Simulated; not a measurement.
**Lattice dynamics of Y2CO2 monolayer**

Aim: the vibrations of Y2CO2 monolayer, their spectra, and whether the structure is stable.

Method: DFT PBEsol, scalar-relativistic, plane waves, PAW; PAW set soft_1.

## Step 1: The structure

The cell holds 5 atoms: 1 C, 2 Y and 2 O. Cell: a = 3.600 Å, b = 3.600 Å, c = 20.000 Å, α = 90.0°, β = 90.0°, γ = 120.0°. Vacuum lies along c.

As a file:

```
C Y O
1.0
     3.60000    0.00000    0.00000
    -1.80000    3.11769    0.00000
     0.00000    0.00000   20.00000
C Y O
1 2 2
Direct
  0.00000 0.00000 0.50000
  0.33333 0.66667 0.56000
  0.66667 0.33333 0.44000
  0.66667 0.33333 0.61000
  0.33333 0.66667 0.39000
```

## Step 2: Rough relaxation

The start is far from rest, so a relaxation with loose tolerances brings it close first.

The program solves this slab on a cell height of its own, 32.6 Å, in place of the one typed.

input.yaml

```yaml
crystal:
  lattice:
    - [3.6, 0.0, 0.0]
    - [-1.8, 3.11769, 0.0]
    - [0.0, 0.0, 20.0]
  atoms:
    - { symbol: C, position: [0.0, 0.0, 0.5] }
    - { symbol: "Y", position: [0.333333, 0.666667, 0.56] }
    - { symbol: "Y", position: [0.666667, 0.333333, 0.44] }
    - { symbol: O, position: [0.666667, 0.333333, 0.61] }
    - { symbol: O, position: [0.333333, 0.666667, 0.39] }
  periodic: [true, true, false]
kpoints:
  mp_grid: { grid: [6, 6, 1] }
hamiltonian:
  xc: pbesol
  pseudopotentials: { kind: paw, paw: { folder: soft_1 }, xc_functional: pbe }
scf:
  occupations: { method: gaussian, width: 0.1 }
output:
  forces: true
  stress: true
  eigenvalues: true
relax:
  adjacent_minimum: "off"
  f_tol: 0.05
  max_steps: 80
  cell: { stress_2d_tol: 0.02 }
```

Command:

```bash
$ dft run input.yaml --threads 4 --pin off --max-ram 16384MiB --backend cpu --events-out ev --progress --plain --runs-dir out
```

Numbers of over 12 decimals in the logs are rounded to 6 here.

What it wrote:

```text
[...]
cell:  # Å, volume = 345.4412 Å³
    - [3.497945, 0.0, 0]
    - [-1.748972, 3.029309, 0]
    - [0, 0, 32.6]
  atoms:
    - { symbol: C, position: [0, 0, 0.306748] }
    - { symbol: Y, position: [0.333333, 0.666667, 0.359922] }
    - { symbol: Y, position: [0.666667, 0.333333, 0.253575] }
    - { symbol: O, position: [0.666667, 0.333333, 0.382713] }
    - { symbol: O, position: [0.333333, 0.666667, 0.230784] }
[key lines of the parts left out:]
SCF converged after 8 iterations
Free energy (F): -8962.065454 eV
Fermi energy:    -5.762950 eV
P = ½ c Tr σ = -0.0026 N/m
```

Run time: 15 s. Hardware: 4 threads of Arm Neoverse V2, shared host; peak memory 0.66 GiB; 56 s of CPU time.

The steps of the relaxation:

| step | energy less that of the first step (eV) | largest force component (eV/Å) | volume (Å³) |
| --- | --- | --- | --- |
| 1 | 0.0000 | 5.3930 | 365.89 |
| 2 | -1.4574 | 1.6976 | 367.61 |
| 3 | -1.8953 | 0.7310 | 350.67 |
| 4 | -1.9773 | 0.0950 | 340.10 |
| 5 | -1.9859 | 0.0498 | 345.41 |
| 6 | -1.9861 | 0.0100 | 345.75 |
| 7 | -1.9861 | 0.0046 | 345.75 |
| 8 | -1.9861 | 0.0001 | 345.76 |
| 9* | -1.9818 | 0.0001 | 345.76 |
| 10 | -1.9819 | 0.0001 | 345.44 |
| 11* | -1.9818 | 0.0000 | 345.44 |

Relaxation steps marked * repeat the geometry before them on a plane-wave basis chosen anew for their cell, so energy and pressure can jump there.

The run keeps the 12 symmetry operations that it works with, so distortions that break them were not tested.

| cell as run | before | after | change |
| --- | --- | --- | --- |
| a (Å) | 3.600 | 3.498 | -2.8 % |
| b (Å) | 3.600 | 3.498 | -2.8 % |

The atoms that moved most (Å, along periodic axes as changes of fractional coordinates times the final cell, across vacuum about the mean position):

| atom | dx | dy | dz | length |
| --- | --- | --- | --- | --- |
| Y3 | 0.000 | 0.000 | -0.533 | 0.533 |
| Y2 | 0.000 | 0.000 | 0.533 | 0.533 |
| O4 | 0.000 | 0.000 | 0.276 | 0.276 |
| O5 | 0.000 | 0.000 | -0.276 | 0.276 |

Final coordinates:

```xyz
5
Lattice="3.4979 0.0000 0.0000 -1.7490 3.0293 0.0000 0.0000 0.0000 32.6000" Properties=species:S:1:pos:R:3
C     0.0000    0.0000   10.0000
Y     0.0000    2.0195   11.7335
Y     1.7490    1.0098    8.2665
O     1.7490    1.0098   12.4764
O     0.0000    2.0195    7.5236
```

This step gave:

```yaml
gap_on_the_k_mesh: 0 eV
area_per_atom: 2.119 Å²
```

The relaxation ends with a largest force component of 4.5e-5 eV/Å.

## Step 3: Relaxation

The cell and atoms are relaxed, since residual forces and stress would shift the frequencies.

The program solves this slab on a cell height of its own, 33.7 Å, in place of the one typed.

input.yaml

```yaml
crystal:
  lattice:
    - [3.4979449877, 0.0, 0.0]
    - [-1.7489724938, 3.0293092204, 0.0]
    - [0.0, 0.0, 32.6]
  atoms:
    - { symbol: C, position: [0.0, 0.0, 0.3067484663] }
    - { symbol: "Y", position: [0.3333333333, 0.6666666667, 0.3599221163] }
    - { symbol: "Y", position: [0.6666666667, 0.3333333333, 0.2535748163] }
    - { symbol: O, position: [0.6666666667, 0.3333333333, 0.382713098] }
    - { symbol: O, position: [0.3333333333, 0.6666666667, 0.2307838345] }
  periodic: [true, true, false]
kpoints:
  mp_grid: { grid: [12, 12, 1] }
hamiltonian:
  xc: pbesol
  pseudopotentials: { kind: paw, paw: { folder: soft_1 }, xc_functional: pbe }
scf:
  occupations: { method: gaussian, width: 0.1 }
output:
  forces: true
  stress: true
  eigenvalues: true
  write_density: true
  write_potential: true
  elf: true
  volumetric_format: npy
relax:
  adjacent_minimum: "off"
  f_tol: 0.005
  max_steps: 80
  cell: { stress_2d_tol: 0.02 }
```

What it wrote:

```text
[...]
Crystal: 5 atoms, lattice volume = 357.159 Å³
Basis set: ecut = 420 eV, 6947 PW (Γ), exchange–correlation on 48×48×480 points (8 copies of the dense FFT grid, shifted against one another)
Bands: 24, of which v1, the nominal top of the filled ones, is band 19 counted from 1 (18 counted from 0)
Symmetry: 12 space group operations
[...]
k-points: 19 of 144
[...]
SCF iter   1: F=—  HF=-8967.084931 eV  |F-HF|=—  |Δ(HF+E_count)|=         —  Δρ=6.69e-2  dr2=1.88e1  ethr=3.10e-3  ⟨swp⟩=10.2  Hψ=3196  notcnv=0
[...]
SCF iter  13: F=-8962.091532 eV  HF=-8962.091532 eV  |F-HF|=1.46e-8  |Δ(HF+E_count)|=   1.06e-7  Δρ=4.84e-7  dr2=7.99e-10  ethr=2.13e-11  ⟨swp⟩=11.0  Hψ=3751  notcnv=0
SCF 1 converged in 13 iterations: F = -8962.091532 eV  dr2 = 7.99e-10
[...]
relax step   1: F+E_penalty+E_count = -8962.09153226 eV  Δ(F+E_penalty+E_count) = +0.000e0 eV  max|allowed force component| = 3.668e-2 eV/Å  Δτ_max = 0.0000 Å  P = -0.206 N/m  Ω = 357.159 Å³  fix = [c, alpha, beta]  reactions: c -0.000 N/m  (13 SCF iters, dr2 threshold 1.00e-7 eV, accepted)
Crystal: 5 atoms, lattice volume = 355.955 Å³
Basis set: ecut = 420 eV, 6923 PW (Γ), exchange–correlation on 48×48×480 points (8 copies of the dense FFT grid, shifted against one another)
[...]
SCF iter   9: F=-8962.091449 eV  HF=-8962.091449 eV  |F-HF|=5.11e-8  |Δ(HF+E_count)|=   1.39e-7  Δρ=1.54e-6  dr2=5.01e-9  ethr=2.21e-10  ⟨swp⟩=19.3  Hψ=4961  notcnv=0
SCF 2 converged in 9 iterations: F = -8962.091449 eV  dr2 = 5.01e-9
relax step   2: F+E_penalty+E_count = -8962.09144866 eV  Δ(F+E_penalty+E_count) = +8.360e-5 eV  max|allowed force component| = 4.007e-2 eV/Å  Δτ_max = 0.0314 Å  P = -0.214 N/m  Ω = 355.955 Å³  energy of the carried Pulay correction = +3.741e-4 eV  fix = [c, alpha, beta]  (9 SCF iters, dr2 threshold 8.41e-8 eV, rejected (line search))
Crystal: 5 atoms, lattice volume = 356.098 Å³
[...]
SCF iter  11: F=-8962.092484 eV  HF=-8962.092484 eV  |F-HF|=2.36e-11  |Δ(HF+E_count)|=   1.61e-9  Δρ=3.31e-8  dr2=2.62e-12  ethr=1.00e-12  ⟨swp⟩=11.6  Hψ=3570  notcnv=0
SCF 3 converged in 11 iterations: F = -8962.092484 eV  dr2 = 2.62e-12
relax step   3: F+E_penalty+E_count = -8962.09248445 eV  Δ(F+E_penalty+E_count) = -9.522e-4 eV  max|allowed force component| = 6.457e-3 eV/Å  Δτ_max = 0.0128 Å  P = +0.039 N/m  Ω = 356.098 Å³  energy of the carried Pulay correction = +3.296e-4 eV  fix = [c, alpha, beta]  reactions: c +0.000 N/m  (11 SCF iters, accepted)
[...]
relax step   4: F+E_penalty+E_count = -8962.09246787 eV  Δ(F+E_penalty+E_count) = +1.658e-5 eV  max|allowed force component| = 5.112e-4 eV/Å  Δτ_max = 0.0004 Å  P = -0.005 N/m  Ω = 356.169 Å³  energy of the carried Pulay correction = +3.075e-4 eV  fix = [c, alpha, beta]  reactions: c -0.000 N/m  (5 SCF iters, dr2 threshold 2.61e-9 eV, accepted)
[...]
SCF iter   5: F=-8962.092174 eV  HF=-8962.092174 eV  |F-HF|=1.53e-10  |Δ(HF+E_count)|=  2.40e-10  Δρ=2.77e-8  dr2=2.66e-12  ethr=1.00e-12  ⟨swp⟩=14.2  Hψ=3388  notcnv=0
SCF 5 converged in 5 iterations: F = -8962.092174 eV  dr2 = 2.66e-12
relax step   5: F+E_penalty+E_count = -8962.09217352 eV  Δ(F+E_penalty+E_count) = +2.944e-4 eV  max|allowed force component| = 4.864e-4 eV/Å  Δτ_max = 0.0000 Å  P = -0.011 N/m  Ω = 356.169 Å³  fix = [c, alpha, beta]  reactions: c -0.000 N/m  stress off target by 1.10e-2 N/m on what of the cell is left free  SCF on the basis re-selected at this cell (its energy is not comparable with the rows above)  (5 SCF iters)
[...]
WARN: The output density's exchange-correlation potential varies sharply where the density is thin. Do not read a vacuum level from v_tot or v_xc, or from such a field of the output density. On a cell that repeats whose density bears no net charge and no dipole along the vacuum's axis use v_es (v_loc + v_h of the components); under efield.dipole_correction with no amplitude use v_es + v_field, which holds any externa [...]
SCF converged after 5 iterations
Free energy (F): -8962.092174 eV
[...]
Internal energy: -8962.068760 eV  (E = F + TS)
E sigma→0 (E₀):  -8962.080467 eV
Entropy (-TS):   -0.023413 eV (-4.683 meV/atom)
Fermi energy:    -5.780592 eV
[...]
--- Forces (eV/Å), atoms counted from 1 ---
  atom   1  C      0.00000000    -0.00000000     0.00000000
  atom   2  Y     -0.00000000    -0.00000000    -0.00048640
  atom   3  Y      0.00000000     0.00000000     0.00048640
  atom   4  O      0.00000000     0.00000000     0.00012560
  atom   5  O     -0.00000000    -0.00000000    -0.00012560
  max |Σ_I F_I| component: 3.70e-17 eV/Å
--- 2D stress c σ (N/m, compression-positive) ---
       -0.011021       0.000000      -0.000000
        0.000000      -0.011021       0.000000
       -0.000000       0.000000      -0.000000
  P = ½ c Tr σ = -0.0110 N/m
--- Band table (eV; the first three rows and the last of 19) ---
  k-point 0: bands = [... 15 lower, -8.8218, -8.3198, -6.0960, -4.5936, -4.5936, -1.4176 (-1.4176°), -1.1070 (-1.1071°), -0.8095, ... 1 higher]
  k-point 1: bands = [... 15 lower, -8.6282, -8.2823, -5.9786, -4.9474, -4.7033, -1.4058 (-1.4058°), -1.0067 (-1.0067°), -0.7829, ... 1 higher]
  k-point 2: bands = [... 15 lower, -8.4423, -8.1723, -5.7799, -5.7045, -4.9545, -1.5329 (-1.5329°), -0.8231, -0.6522, ... 1 higher]
  k-point 18: bands = [... 15 lower, -7.9770, -7.9770, -6.5544, -6.5531, -6.5531, -1.7495, -0.8337, -0.2556, ... 1 higher]
  ° read free of the cell's end (the report's vacuum.weakly_bound_levels)
--- Relaxed structure (4 steps of the walk, 3 accepted, 1 SCFs on fresh bases) ---
[...]
cell:  # Å, volume = 356.1687 Å³
    - [3.493094, -2.8827512418902386e-11, 0]
    - [-1.746547, 3.025108, 0]
    - [0, 0, 33.7057879802]
  atoms:
    - { symbol: C, position: [0, 0, 0.296685] }
    - { symbol: Y, position: [0.333333, 0.666667, 0.348455] }
    - { symbol: Y, position: [0.666667, 0.333333, 0.244915] }
    - { symbol: O, position: [0.666667, 0.333333, 0.370548] }
    - { symbol: O, position: [0.333333, 0.666667, 0.222822] }
```

It took 16 s on 4 threads; peak memory 0.73 GiB; 60 s of CPU time.

Step by step:

| step | energy less that of the first step (eV) | largest force component (eV/Å) | volume (Å³) |
| --- | --- | --- | --- |
| 1 | 0.0000 | 0.0367 | 357.16 |
| 2 | 0.0001 | 0.0401 | 355.95 |
| 3 | -0.0010 | 0.0065 | 356.10 |
| 4 | -0.0009 | 0.0005 | 356.17 |
| 5* | -0.0006 | 0.0005 | 356.17 |

Relaxation steps marked * repeat the geometry before them on a plane-wave basis chosen anew for their cell, so energy and pressure can jump there. Relaxation step 2 was tried and not accepted.

Forces are held to the 12 operations that the run works with; a distortion that breaks them can't arise in this run.

| cell as run | before | after | change |
| --- | --- | --- | --- |
| a (Å) | 3.498 | 3.493 | -0.1 % |
| b (Å) | 3.498 | 3.493 | -0.1 % |

The atoms that moved most (Å, along periodic axes as changes of fractional coordinates times the final cell, across vacuum about the mean position):

| atom | dx | dy | dz | length |
| --- | --- | --- | --- | --- |
| O4 | 0.000 | 0.000 | 0.013 | 0.013 |
| O5 | 0.000 | 0.000 | -0.013 | 0.013 |
| Y3 | 0.000 | 0.000 | -0.011 | 0.011 |
| Y2 | 0.000 | 0.000 | 0.011 | 0.011 |

The relaxed structure:

```xyz
5
Lattice="3.4931 0.0000 0.0000 -1.7465 3.0251 0.0000 0.0000 0.0000 33.7058" Properties=species:S:1:pos:R:3
C     0.0000    0.0000   10.0000
Y     0.0000    2.0167   11.7449
Y     1.7465    1.0084    8.2551
O     1.7465    1.0084   12.4896
O     0.0000    2.0167    7.5104
```

Numbers from this step:

```yaml
area_per_atom: 2.113 Å²
```

Electrostatic potential energy in the ac plane at fractional y = 0.333, with atoms of Y and O within 0.2 Å of it. With pseudopotentials it is smooth inside the atoms' cores, unlike the true potential.

Values in eV, 24 rows by 14 columns, each cell a mean:
```
  0   0   0   0   0   0   0   0   0   0   0   0   0   0
  0   0   0   0   0   0   0   0   0   0   0   0   0   0
  0   0   0   0   0   0   0   0   0   0   0   0   0   0
  0   0   0   0   0   0   0   0   0   0   0   0   0   0
  0   0   0   0   0   0   0   0   0   0   0   0   0   0
  0   0   0   0   0   0   0   0   0   0   0   0   0   0
  0   0   0   0   0   0   0   0   0   0   0   0   0   0
  0   0   0   0   0   0   0   0   0   0   0   0   0   0
  0   0   0   0   0   0   0   0   0   0   0   0   0   0
  0   0   0   0   0   0   0   0   0   0   0   0   0   0
  0   0   0   0   0   0   0   0   0   0   0   0   0   0
  0   0   0   0   0   0   0   0   0   0   0   0   0   0
  0   0   0   0   0   0   0   0   0   0   0   0   0   0
  0   0   0   0   0   0   0   0   0   0   0   0   0   0
 -2  -3  -3  -3  -2  -2  -2  -8 -12 -13 -13 -10  -4  -1
-10 -13 -15 -14 -11  -8  -6 -13 -16 -17 -16 -14  -9  -7
 -4  -5  -6  -5  -5  -4  -3  -2  -2  -2  -2  -2  -3  -3
 -6  -4  -3  -4  -5  -9 -15 -20 -22 -23 -22 -21 -18 -12
 -6  -4  -3  -3  -5 -10 -17 -23 -24 -25 -25 -23 -20 -14
  0   0   0   0   0  -1  -1  -2  -2  -3  -2  -2  -2  -1
  0   0   0   0   0   0   0   0   0   0   0   0   0   0
  0   0   0   0   0   0   0   0   0   0   0   0   0   0
  0   0   0   0   0   0   0   0   0   0   0   0   0   0
  0   0   0   0   0   0   0   0   0   0   0   0   0   0
```
Columns run along a (3.5 Å; values clipped at the 3rd and 97th percentile), rows up along c (33.7 Å). Atoms in or near the plane, at fractional coordinates: Y at (0.67, 0.24), O at (0.67, 0.37).

ELF in the ac plane at fractional y = 0.333, with atoms of Y and O within 0.2 Å of it. It is the smooth field of the valence electrons, not physical close to the nuclei.

Ten even steps from '_' (0.00) to '@' (0.67), each cell a mean:
```
____________________________
____________________________
____________________________
____________________________
____________________________
____________________________
____________________________
____________________________
____________________________
____________________________
____________________________
____________________________
____________________________
______________..........____
::______..++%%@@@@@@@@@@@@##
::--====::::++%%%%%%%%%%**--
++******++==--::......::::==
--======----++##%%######**==
--++##**==::++%%@@@@@@@@##--
::------::..________________
____________________________
____________________________
____________________________
____________________________
```
Columns run along a (3.5 Å), rows up along c (33.7 Å). Atoms in or near the plane, at fractional coordinates: Y at (0.67, 0.24), O at (0.67, 0.37).

Valence density in the ac plane at fractional y = 0.333, with atoms of Y and O within 0.2 Å of it. It is the smooth field of the valence electrons, not physical close to the nuclei.

Ten steps, logarithmic in the rise over the least value, from '_' (0.0 e/Å³) to '@' (2.9 e/Å³), each cell a mean:
```
____________________________
____________________________
____________________________
____________________________
____________________________
____________________________
____________________________
____________________________
____________________________
____________________________
____________________________
____________________________
____________________________
____________________________
::::....::--++##%%@@@@##**==
==++++++++++++##@@@@@@%%**++
==========----::::::::::----
============**%%%%%%%%%%##++
==========++**%%@@@@@@%%##++
..............____________..
____________________________
____________________________
____________________________
____________________________
```
Columns run along a (3.5 Å), rows up along c (33.7 Å). Atoms in or near the plane, at fractional coordinates: Y at (0.67, 0.24), O at (0.67, 0.37).

## Step 4: Tight relaxation

Phonons need a cell at rest on their own settings, so the relaxation is repeated with tight tolerances on forces and stress on the k mesh and occupations of the first response run.

input.yaml

```yaml
crystal:
  lattice:
    - [3.4930944029, 0.0, 0.0]
    - [-1.7465472014, 3.0251084907, 0.0]
    - [0.0, 0.0, 33.7057879802]
  atoms:
    - { symbol: C, position: [0.0, 0.0, 0.2966849494] }
    - { symbol: "Y", position: [0.3333333333, 0.6666666667, 0.3484549148] }
    - { symbol: "Y", position: [0.6666666667, 0.3333333333, 0.244914984] }
    - { symbol: O, position: [0.6666666667, 0.3333333333, 0.3705480187] }
    - { symbol: O, position: [0.3333333333, 0.6666666667, 0.22282188] }
  periodic: [true, true, false]
kpoints:
  mp_grid: { grid: [12, 12, 1] }
hamiltonian:
  xc: pbesol
  pseudopotentials: { kind: paw, paw: { folder: soft_1 }, xc_functional: pbe }
scf:
  occupations: { method: methfessel_paxton, width: 0.2 }
output:
  forces: true
  stress: true
  eigenvalues: true
relax:
  adjacent_minimum: "off"
  f_tol: 0.001
  max_steps: 60
  cell: { stress_2d_tol: 0.002 }
```

What it wrote:

```text
[...]
Crystal: 5 atoms, lattice volume = 356.169 Å³
Basis set: ecut = 420 eV, 6923 PW (Γ), exchange–correlation on 48×48×480 points (8 copies of the dense FFT grid, shifted against one another)
Bands: 24, of which v1, the nominal top of the filled ones, is band 19 counted from 1 (18 counted from 0)
Symmetry: 12 space group operations
[...]
k-points: 19 of 144
[...]
cell:  # Å, volume = 355.9398 Å³
    - [3.491972, -2.8858274347006335e-11, 0]
    - [-1.745986, 3.024136, 0]
    - [0, 0, 33.7057879802]
  atoms:
    - { symbol: C, position: [0, 0, 0.29668494938] }
    - { symbol: Y, position: [0.333333, 0.666667, 0.348536] }
    - { symbol: Y, position: [0.666667, 0.333333, 0.244834] }
    - { symbol: O, position: [0.666667, 0.333333, 0.370639] }
    - { symbol: O, position: [0.333333, 0.666667, 0.222731] }
[key lines of the parts left out:]
SCF converged after 12 iterations
Free energy (F): -8962.083680 eV
Fermi energy:    -5.789698 eV
P = ½ c Tr σ = -0.0003 N/m
```

It took 21 s on 4 threads; peak memory 0.73 GiB.

Little changed from the start: no atom moved by 0.005 Å and no cell edge by 0.1 %.

Numbers from this step:

```
area per atom : 2.112 Å²
```

The largest force component left is 0.045 meV/Å, within the tolerances set.

(Continued in part 2 of 2.)

[Logs are printed without paths, hosts, clocks, repeated set-up lines and the standing remarks that a program may print on its own settings, such as how far it seeks lower states.]

[Hosts, paths, dates, database ids (printed as entryN), source tags and the programs' standing remarks are cut or masked in the printed files.]
